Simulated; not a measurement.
# Te2Pd monolayer (2H) under uniaxial strain along a, the zigzag direction, with the width clamped, part 2 of 2

Wanted: the shifts of the zone-centre modes of Te2Pd monolayer (2H) with strain.

DFT LDA, scalar-relativistic, plane waves, PAW; PAW set soft_1.

So far. Step 4 (Tight relaxation): The largest force component left is 0.036 meV/Å, within the tolerances set.

## (5) Modes at rest

The force constants come from the linear response of the density to a displacement.

The modes at rest are the reference of the series.

input.yaml reads:

```yaml
crystal:
  lattice:
    - [3.7503792358, 0.0, 0.0]
    - [-1.8751896179, 3.2479236921, 0.0]
    - [0.0, 0.0, 31.0]
  atoms:
    - { symbol: Pd, position: [0.3333333333, 0.6666666667, 0.3225806452] }
    - { symbol: Te, position: [0.6666666667, 0.3333333333, 0.3726084385] }
    - { symbol: Te, position: [0.6666666667, 0.3333333333, 0.2725528518] }
  periodic: [true, true, false]
kpoints:
  mp_grid: { grid: [15, 15, 1] }
hamiltonian:
  xc: lda
  pseudopotentials: { kind: paw, paw: { folder: soft_1 }, xc_functional: pbe }
scf:
  occupations: { method: methfessel_paxton, width: 0.2 }
output:
  eigenvalues: true
phonons:
  method: dfpt
```

Command:

```console
> dft run input.yaml --threads 4 --pin off --max-ram 16384MiB --backend cpu --events-out ev --progress --plain --runs-dir out
```

Numbers of over 12 decimals in the logs are rounded to 6 here.

The program printed:

```text
Warning: crystal.symmetry: narrowed to the stabiliser of the run's FFT grids — unitary ops 12 → 6. A phonons.method: dfpt run fills in the rows of the dynamical matrix that it does not solve by its symmetry operations, which is exact only for operations that map its FFT grids onto themselves: filled in by any other, the frequencies could depend on the order in which like atoms are typed, or, by more than the grids' own error, on where the crystal sits among the grids' points. Excluded: 6 operations. The run can therefore solve more perturbations, solve them on more k-points, or both, and cost more. [rest of the remark cut]
[...]
Crystal: 3 atoms, lattice volume = 377.609 Å³
Basis set: ecut = 420 eV, 7411 PW (Γ), exchange–correlation on 54×54×432 points (8 copies of the dense FFT grid, shifted against one another)
Bands: 30, of which v1, the nominal top of the filled ones, is band 25 counted from 1 (24 counted from 0)
Symmetry: 12 space group operations
k-points: 64 of 225 (irreducible under 2 space group operations, time reversal used)
[...]
SCF iter   1: F=—  HF=-20502.262262 eV  |F-HF|=—  |Δ(HF+E_count)|=         —  Δρ=6.16e-2  dr2=2.21e1  ethr=3.10e-3  ⟨swp⟩=16.5  Hψ=14388  notcnv=0
[...]
SCF iter  13: F=-20499.276170 eV  HF=-20499.276170 eV  |F-HF|=3.27e-11  |Δ(HF+E_count)|=  7.49e-10  S|Δr|=    0.00e0  Δρ=2.34e-8  dr2=2.64e-12  ethr=1.00e-12  ⟨swp⟩=17.7  Hψ=15486  notcnv=0
SCF 1 converged in 13 iterations: F = -20499.276170 eV  dr2 = 2.64e-12
[...]
DFPT response loops at Γ: preconditioner auto → none (partly filled bands, converged f_vac=0.766); β = 0.50; Broyden in place of MSR1
SCF converged after 13 iterations
[...]
Free energy (F): -20499.276170 eV
[...]
Internal energy: -20499.268836 eV  (E = F + TS)
E sigma→0 (E₀):  -20499.274336 eV
Entropy (-TS):   -0.007334 eV (-2.445 meV/atom)
Fermi energy:    -4.515482 eV
[...]
--- Band table (eV; the first three rows and the last of 64) ---
  k-point 0: bands = [... 21 lower, -7.1524, -5.8121, -3.3156, -3.3156, -3.1550, -3.1550, -0.9724 (-0.9727°), -0.3714, ... 1 higher]
  k-point 1: bands = [... 21 lower, -7.1737, -5.7402, -3.6924, -3.4528, -3.4515, -3.1552, -0.8265 (-0.8270°), -0.3032, ... 1 higher]
  k-point 2: bands = [... 21 lower, -7.2490, -5.5722, -4.4552, -4.0958, -3.8104, -3.1564, -0.5947 (-0.5953°), -0.1141, ... 1 higher]
  k-point 63: bands = [... 21 lower, -7.8957, -6.9074, -6.8477, -5.9304, -4.4269, -3.3414, -0.5616, 1.1490, ... 1 higher]
  ° read free of the cell's end (the report's vacuum.weakly_bound_levels)
--- Phonons (Γ-DFPT): 6 representative perturbations + reference, on 64 of 225 k-points (Σ response iterations 28) ---
  ASR residual: 3.252e-5 → 0.000e0 eV/Å²; symmetrization residual: 1.568e-5 eV/Å²
  The last average, over the group as it would stand without the narrowing to the FFT grids, took up to 5.806e-6 eV/Å² of the zone centre's force constants
  ASR residual per site (eV/Å²): 3.25e-5 1.77e-5 1.87e-5
  Γ frequencies (cm⁻¹): 0.00 0.00 0.00 97.62 97.62 149.35 157.29 158.46 158.46
  non-analytic LO–TO correction: not included (Born effective charges unavailable; polar crystals: no LO–TO splitting at Γ)
```

Elapsed: 3.4 min, on 4 threads of Arm Neoverse V1, shared host; peak memory 2.2 GiB.

In the SCF lines HF is the Harris–Foulkes energy and dr2 the Hartree energy of the density residual, in eV; the loop may stop once dr2 is under the threshold and the program's other checks hold. Hψ counts applications of the Hamiltonian.

This step gave:

```
sum-rule residual before enforcement                    : 3.25e-5 eV/Å²
point group                                             : -6m2
highest optical mode at the zone centre (no LO-TO term) : 158.5 cm⁻¹
lowest optical zone-centre mode                         : 97.62 cm⁻¹
```

Patterns of degenerate modes are one choice out of their space. The modes at Γ (shares of kinetic energy by element, %):

```tsv
mode	frequency (cm⁻¹)	symmetry	Pd %	Te %
1	0.0	acoustic	29	71
2	0.0	acoustic	29	71
3	0.0	acoustic	29	71
4	97.6	E''	0	100
5	97.6	E''	0	100
6	149.3	A1'	0	100
7	157.3	A2''	71	29
8	158.5	E'	71	29
9	158.5	E'	71	29
```

Displacements in mode 4 (97.6 cm⁻¹), the largest set to 1:
```
Pd1  0.00  0.00  0.00
Te2 -0.27  1.00  0.00
Te3  0.27 -1.00  0.00
```

Displacements in mode 8 (158.5 cm⁻¹), the largest set to 1:
```
Pd1  0.00  1.00  0.00
Te2  0.00 -0.42  0.00
Te3  0.00 -0.42  0.00
```

Before it was imposed, the acoustic sum rule was missed by 3.3e-5 eV/Å². Small misses are needed for a sound result but don't prove that mesh and cutoff are converged. The lowest optical mode is real, 97.6 cm⁻¹.

## (6) Relaxation of a member: uniaxial strain of +5 % along a, the zigzag direction, with the width clamped

The cell takes a uniaxial strain of +5 % along a, the zigzag direction, with the width clamped. The cell is held, and the atoms relax in it.

input.yaml, the sections that differ from step 5:

```yaml
crystal:
  lattice:
    - [3.9378981978, 0.0, 0.0]
    - [-1.9689490989, 3.2479236921, 0.0]
    - [0.0, 0.0, 31.0]
  atoms:
    - { symbol: Pd, position: [0.3282097917, 0.6564195834, 0.3225806452] }
    - { symbol: Te, position: [0.6692284375, 0.338456875, 0.3709544851] }
    - { symbol: Te, position: [0.6692284375, 0.338456875, 0.2742068052] }
  periodic: [true, true, false]
output:
  forces: true
  stress: true
  eigenvalues: true
relax:
  adjacent_minimum: "off"
  f_tol: 0.001
  max_steps: 60
# kpoints, hamiltonian, scf: as in step 5
# phonons: removed
```

The program printed:

```text
[...]
--- Relaxed structure (5 steps of the walk, 4 accepted, 0 SCFs on fresh bases) ---
  F+E_penalty+E_count = -20499.25621924 eV   max|allowed force component| = 7.918e-6 eV/Å
  cell:  # Å, volume = 396.4898 Å³
    - [3.9378981978, 0.0, 0.0]
    - [-1.9689490989, 3.2479236921, 0.0]
    - [0.0, 0.0, 31.0]
  atoms:
    - { symbol: Pd, position: [0.327071, 0.654142, 0.322581] }
    - { symbol: Te, position: [0.669798, 0.339596, 0.370532] }
    - { symbol: Te, position: [0.669798, 0.339596, 0.274630] }
[key lines of the parts left out:]
SCF converged after 4 iterations
Free energy (F): -20499.256219 eV
Fermi energy:    -4.335683 eV
P = ½ c Tr σ = -0.4449 N/m
```

Wall time 1.8 min (4 threads); peak memory 1 GiB; 7 min of CPU time.

The steps of the relaxation:

```tsv
step	energy less that of the first step (eV)	largest force component (eV/Å)
1	0.0000	0.1255
2	0.0027	0.2236
3	-0.0020	0.0197
4	-0.0020	0.0016
5	-0.0020	0.0000
```

Relaxation step 2 was tried and not accepted.

The run keeps the 4 symmetry operations that it works with, so distortions that break them were not tested.

The atoms that moved most (Å):

```tsv
atom	dx	dy	dz	length
Te2	0.000	0.004	-0.013	0.014
Te3	0.000	0.004	0.013	0.014
Pd1	0.000	-0.007	0.000	0.007
```

Final coordinates:

```
Pd Te
1.0
     3.93790    0.00000    0.00000
    -1.96895    3.24792    0.00000
     0.00000    0.00000   31.00000
Pd Te
1 2
Direct
  0.32707 0.65414 0.32258
  0.66980 0.33960 0.37053
  0.66980 0.33960 0.27463
```

This step gave:

| Item | Value |
| --- | --- |
| area per atom | 4.263 Å² |

The largest force component left is 0.0079 meV/Å.

## (7) Zone-centre modes of the member: uniaxial strain of +5 % along a, the zigzag direction, with the width clamped

The zone-centre modes follow for uniaxial strain of +5 % along a, the zigzag direction, with the width clamped.

input.yaml, the sections that differ from step 6:

```yaml
crystal:
  lattice:
    - [3.9378981978, 0.0, 0.0]
    - [-1.9689490989, 3.2479236921, 0.0]
    - [0.0, 0.0, 31.0]
  atoms:
    - { symbol: Pd, position: [0.3270707931, 0.6541415862, 0.3225806452] }
    - { symbol: Te, position: [0.6697979368, 0.3395958736, 0.3705316101] }
    - { symbol: Te, position: [0.6697979368, 0.3395958736, 0.2746296802] }
  periodic: [true, true, false]
output:
  eigenvalues: true
phonons:
  method: dfpt
# kpoints, hamiltonian, scf: as in step 6
# relax: removed
```

The program printed:

```text
[...]
Crystal: 3 atoms, lattice volume = 396.490 Å³
Basis set: ecut = 420 eV, 7823 PW (Γ), exchange–correlation on 54×54×432 points (8 copies of the dense FFT grid, shifted against one another)
Bands: 30, of which v1, the nominal top of the filled ones, is band 25 counted from 1 (24 counted from 0)
Symmetry: 4 space group operations
k-points: 64 of 225 (irreducible under 2 space group operations, time reversal used)
[...]
SCF iter   1: F=—  HF=-20502.176259 eV  |F-HF|=—  |Δ(HF+E_count)|=         —  Δρ=6.00e-2  dr2=2.19e1  ethr=3.10e-3  ⟨swp⟩=16.4  Hψ=14372  notcnv=0
[...]
SCF iter  14: F=-20499.256198 eV  HF=-20499.256198 eV  |F-HF|=3.93e-10  |Δ(HF+E_count)|=   2.21e-9  S|Δr|=    0.00e0  Δρ=2.59e-8  dr2=3.97e-12  ethr=1.00e-12  ⟨swp⟩=16.5  Hψ=15197  notcnv=0
SCF 1 converged in 14 iterations: F = -20499.256198 eV  dr2 = 3.97e-12
[...]
SCF converged after 14 iterations
[...]
Free energy (F): -20499.256198 eV
[...]
Internal energy: -20499.247669 eV  (E = F + TS)
E sigma→0 (E₀):  -20499.254066 eV
Entropy (-TS):   -0.008528 eV (-2.843 meV/atom)
Fermi energy:    -4.335746 eV
[...]
--- Band table (eV; the first three rows and the last of 64) ---
  k-point 0: bands = [... 21 lower, -6.8630, -5.2955, -3.6718, -3.2940, -3.2491, -3.1946, -1.0839 (-1.0840°), -0.5108, ... 1 higher]
  k-point 1: bands = [... 21 lower, -6.8846, -5.2311, -3.8069, -3.6416, -3.4693, -3.2483, -0.8474 (-0.8477°), -0.3672, ... 1 higher]
  k-point 2: bands = [... 21 lower, -6.9600, -5.0853, -4.3355, -4.1589, -4.0589, -3.2469, -0.5561 (-0.5567°), -0.0619, ... 1 higher]
  k-point 63: bands = [... 21 lower, -7.8369, -6.9860, -6.6481, -5.8503, -4.2584, -3.1572, -0.3624, 1.2515, ... 1 higher]
  ° read free of the cell's end (the report's vacuum.weakly_bound_levels)
[...]
ASR residual: 6.704e-5 → 0.000e0 eV/Å²; symmetrization residual: 3.298e-5 eV/Å²
[...]
ASR residual per site (eV/Å²): 6.70e-5 1.34e-5 1.58e-5
  Γ frequencies (cm⁻¹): 0.00 0.00 0.00 95.83 98.49 145.58 147.88 154.95 158.00
[...]
```

Wall time 5.3 min (4 threads); peak memory 2.4 GiB; 21 min of CPU time.

This step gave:

```yaml
sum_rule_residual_before_enforcement: 6.70e-5 eV/Å²
point_group: mm2
highest_optical_mode_at_the_zone_centre_no_lo_to_term: 158 cm⁻¹
lowest_optical_zone_centre_mode: 95.83 cm⁻¹
```

Patterns of degenerate modes are one choice out of their space. The modes at Γ (shares of kinetic energy by element, %):

```tsv
mode	frequency (cm⁻¹)	symmetry	Pd %	Te %
1	0.0	acoustic	29	71
2	0.0	acoustic	29	71
3	0.0	acoustic	29	71
4	95.8	B1	0	100
5	98.5	A2	0	100
6	145.6	A1	1	99
7	147.9	B1	70	30
8	154.9	A1	70	30
9	158.0	B2	71	29
```

The lowest optical mode is real, 95.8 cm⁻¹, and the highest lies at 158.0 cm⁻¹.

## (8) A member of the series: uniaxial strain of -3 % along a, the zigzag direction, with the width clamped

The cell takes a uniaxial strain of -3 % along a, the zigzag direction, with the width clamped. The cell is held, and the atoms relax in it.

input.yaml, the sections that differ from step 7:

```yaml
crystal:
  lattice:
    - [3.6378678587, 0.0, 0.0]
    - [-1.8189339293, 3.2479236921, 0.0]
    - [0.0, 0.0, 31.0]
  atoms:
    - { symbol: Pd, position: [0.3357573327, 0.6715146654, 0.3225806452] }
    - { symbol: Te, position: [0.665454667, 0.3309093339, 0.3734469824] }
    - { symbol: Te, position: [0.665454667, 0.3309093339, 0.2717143079] }
  periodic: [true, true, false]
output:
  forces: true
  stress: true
  eigenvalues: true
relax:
  adjacent_minimum: "off"
  f_tol: 0.001
  max_steps: 60
# kpoints, hamiltonian, scf: as in step 7
# phonons: removed
```

The program printed:

```text
[...]
Crystal: 3 atoms, lattice volume = 366.281 Å³
Basis set: ecut = 420 eV, 7155 PW (Γ)
Bands: 30, of which v1, the nominal top of the filled ones, is band 25 counted from 1 (24 counted from 0)
Symmetry: 4 space group operations
[...]
k-points: 64 of 225 (time reversal used)
[...]
F+E_penalty+E_count = -20499.26850225 eV   max|allowed force component| = 1.783e-4 eV/Å
  cell:  # Å, volume = 366.2810 Å³
    - [3.6378678587, -2.8001521668518798e-11, 0.0]
    - [-1.818933929325, 3.247924, 0.0]
    - [0.0, 0.0, 31.0]
  atoms:
    - { symbol: Pd, position: [0.337053, 0.674107, 0.322581] }
    - { symbol: Te, position: [0.664807, 0.329613, 0.373955] }
    - { symbol: Te, position: [0.664807, 0.329613, 0.271206] }
[key lines of the parts left out:]
SCF converged after 4 iterations
Free energy (F): -20499.268502 eV
Fermi energy:    -4.601644 eV
P = ½ c Tr σ = 0.2758 N/m
```

Elapsed: 1.7 min, on 4 threads; peak memory 0.97 GiB.

Relaxation path:

```tsv
step	energy less that of the first step (eV)	largest force component (eV/Å)
1	0.0000	0.1416
2	0.0007	0.1655
3	-0.0027	0.0270
4	-0.0028	0.0002
5	-0.0028	0.0002
```

Relaxation step 2 was tried and not accepted.

The run keeps the 4 symmetry operations that it works with, so distortions that break them were not tested.

The atoms that moved most (Å):

```tsv
atom	dx	dy	dz	length
Te3	0.000	-0.004	-0.016	0.016
Te2	0.000	-0.004	0.016	0.016
Pd1	0.000	0.008	0.000	0.008
```

Final coordinates:

```xyz
3
Lattice="3.6379 0.0000 0.0000 -1.8189 3.2479 0.0000 0.0000 0.0000 31.0000" Properties=species:S:1:pos:R:3
Pd    0.0000    2.1894   10.0000
Te    1.8189    1.0706   11.5926
Te    1.8189    1.0706    8.4074
```

This step gave:

* area per atom: 3.939 Å²

The largest force component left is 0.18 meV/Å.

## (9) Zone-centre modes of the member: uniaxial strain of -3 % along a, the zigzag direction, with the width clamped

The zone-centre modes follow for uniaxial strain of -3 % along a, the zigzag direction, with the width clamped.

input.yaml, the sections that differ from step 8:

```yaml
crystal:
  lattice:
    - [3.6378678587, 0.0, 0.0]
    - [-1.8189339293, 3.2479236921, 0.0]
    - [0.0, 0.0, 31.0]
  atoms:
    - { symbol: Pd, position: [0.337053331, 0.6741066621, 0.3225806452] }
    - { symbol: Te, position: [0.6648066678, 0.3296133356, 0.3739548383] }
    - { symbol: Te, position: [0.6648066678, 0.3296133356, 0.271206452] }
  periodic: [true, true, false]
output:
  eigenvalues: true
phonons:
  method: dfpt
# kpoints, hamiltonian, scf: as in step 8
# relax: removed
```

The program printed:

```text
[...]
Crystal: 3 atoms, lattice volume = 366.281 Å³
Basis set: ecut = 420 eV, 7155 PW (Γ), exchange–correlation on 50×50×432 points (8 copies of the dense FFT grid, shifted against one another)
Bands: 30, of which v1, the nominal top of the filled ones, is band 25 counted from 1 (24 counted from 0)
Symmetry: 4 space group operations
[...]
k-point 63: bands = [... 21 lower, -7.8565, -7.0437, -6.6894, -5.9416, -4.5142, -3.4179, -0.6628, 1.1041, ... 1 higher]
  ° read free of the cell's end (the report's vacuum.weakly_bound_levels)
[...]
ASR residual: 8.896e-5 → 0.000e0 eV/Å²; symmetrization residual: 1.430e-5 eV/Å²
[...]
ASR residual per site (eV/Å²): 8.90e-5 4.33e-5 3.03e-5
  Γ frequencies (cm⁻¹): 0.00 0.00 0.00 94.44 97.13 134.76 155.57 157.03 157.82
[...]
[key lines of the parts left out:]
SCF converged after 14 iterations
Free energy (F): -20499.268473 eV
Fermi energy:    -4.601678 eV
```

Run time: 5 min. Hardware: 4 threads; peak memory 2.2 GiB; 19 min of CPU time.

Numbers from this step:

```yaml
sum_rule_residual_before_enforcement: 8.90e-5 eV/Å²
highest_optical_mode_at_the_zone_centre_no_lo_to_term: 157.8 cm⁻¹
lowest_optical_zone_centre_mode: 94.44 cm⁻¹
```

Patterns of degenerate modes are one choice out of their space. The modes at Γ (shares of kinetic energy by element, %):

```tsv
mode	frequency (cm⁻¹)	symmetry	Pd %	Te %
1	0.0	acoustic	29	71
2	0.0	acoustic	29	71
3	0.0	acoustic	29	71
4	94.4	A2	0	100
5	97.1	B1	0	100
6	134.8	A1	0	100
7	155.6	B2	71	29
8	157.0	B1	71	29
9	157.8	A1	71	29
```

The lowest optical mode is real, 94.4 cm⁻¹, and the highest lies at 157.8 cm⁻¹.

## (10) The series together

The members are set side by side, also those not shown above.

Energies are extrapolated to zero smearing, and E0 is that at rest; the cell is clamped and the atoms are relaxed; all runs use 15×15×1 k points and Methfessel-Paxton smearing of 0.2 eV. State of the crystal along the series:

```tsv
strain (%)	E - E0 (meV/atom)
-3	2.78
-2	1.644
-1	0.4848
0	0
1	0.4778
2	1.605
3	3.027
4	4.705
5	6.759
```

Optical modes are counted from below at rest and tracked from member to member by their patterns, and modes that stay within 0.3 cm⁻¹ of each other stand once; labels, where given, are those at rest, then, where named, those of the strained cell; the cell is clamped and the atoms are relaxed; all runs use 15×15×1 k points and Methfessel-Paxton smearing of 0.2 eV. Optical modes along the series:

```tsv
strain (%)	optical mode 1 E'' single part (cm⁻¹)	optical mode 2 E'' to A2 single part (cm⁻¹)	optical mode 3 A1' to A1 (cm⁻¹)	optical mode 4 A2'' (cm⁻¹)	optical mode 5 E' single part (cm⁻¹)	optical mode 6 E' to A1 single part (cm⁻¹)
-3	97.13	94.44	134.8	157	155.6	157.8
-2	97.58	96.02	137.7	157.5	158.4	158.9
-1	97.75	97.27	144.6	157.7	159.8	159.4
0	97.62	97.62	149.3	157.3	158.5	158.5
1	97.35	97.63	148.2	156.3	156.9	156.9
2	96.98	97.93	144.9	154.9	156.8	155.9
3	96.57	98.43	143.6	153	157.7	155.2
4	96.17	98.67	144.2	150.6	158.1	154.9
5	95.83	98.49	145.6	147.9	158	154.9
```

Value and slope at zero strain of a cubic (a lower polynomial where under five rows exist) through the rows within 2 % of rest. Slopes at rest:

```tsv
mode	frequency (cm⁻¹)	shift per percent of strain (cm⁻¹)
optical mode 1 E'' single part	97.6	-0.22
optical mode 2 E'' to A2 single part	97.6	0.08
optical mode 3 A1' to A1	148.7	1.8
optical mode 4 A2''	157.3	-0.66
optical mode 5 E' single part	158.5	-1.82
optical mode 6 E' to A1 single part	158.4	-1.39
```

## (11) What came out

| Item | Value |
| --- | --- |
| members | 9 |
| highest optical mode at the zone centre (no LO-TO term), at rest | 158.5 cm⁻¹ |
| optical mode 3 A1' to A1, shift per percent | 1.80 cm⁻¹ |
| optical mode 4 A2'', shift per percent | -0.66 cm⁻¹ |
| optical mode 5 E' single part, shift per percent | -1.82 cm⁻¹ |
| optical mode 6 E' to A1 single part, shift per percent | -1.39 cm⁻¹ |

**Reading.** The strain lowers the symmetry: the level at 158.5 cm⁻¹ splits, into 158.0 and 154.9 cm⁻¹ at +5 %. Within 2 % of rest several modes bend away from a straight line, so single slopes hold only near rest. The width is clamped, so the contraction across the strain that a free sheet shows is left out. These are harmonic frequencies at zero temperature: anharmonic shifts, linewidths and thermal expansion are left out. Spin-orbit coupling is left out, which can matter for the heavy elements here. With no gap, or one that is small against the smearing, the frequencies hang on the k mesh and the smearing, most of all near Kohn anomalies. A semilocal functional can close a gap that the real compound would have, so the metallic treatment may be an artefact of the level. The starting cell was built on a prototype and not taken from a measurement. The PAW files were made for PBE; the program adapts parts of them to the functional of the run, but their partial waves stay those of PBE, an approximation that was not tested in this session. Only the zone centre was solved, so an instability at another wavevector cannot show here.

[Logs are printed without paths, hosts, clocks, repeated set-up lines and the standing remarks that a program may print on its own settings, such as how far it seeks lower states.]

[Hosts, paths, dates, database ids (printed as entryN), source tags and the programs' standing remarks are cut or masked in the printed files.]
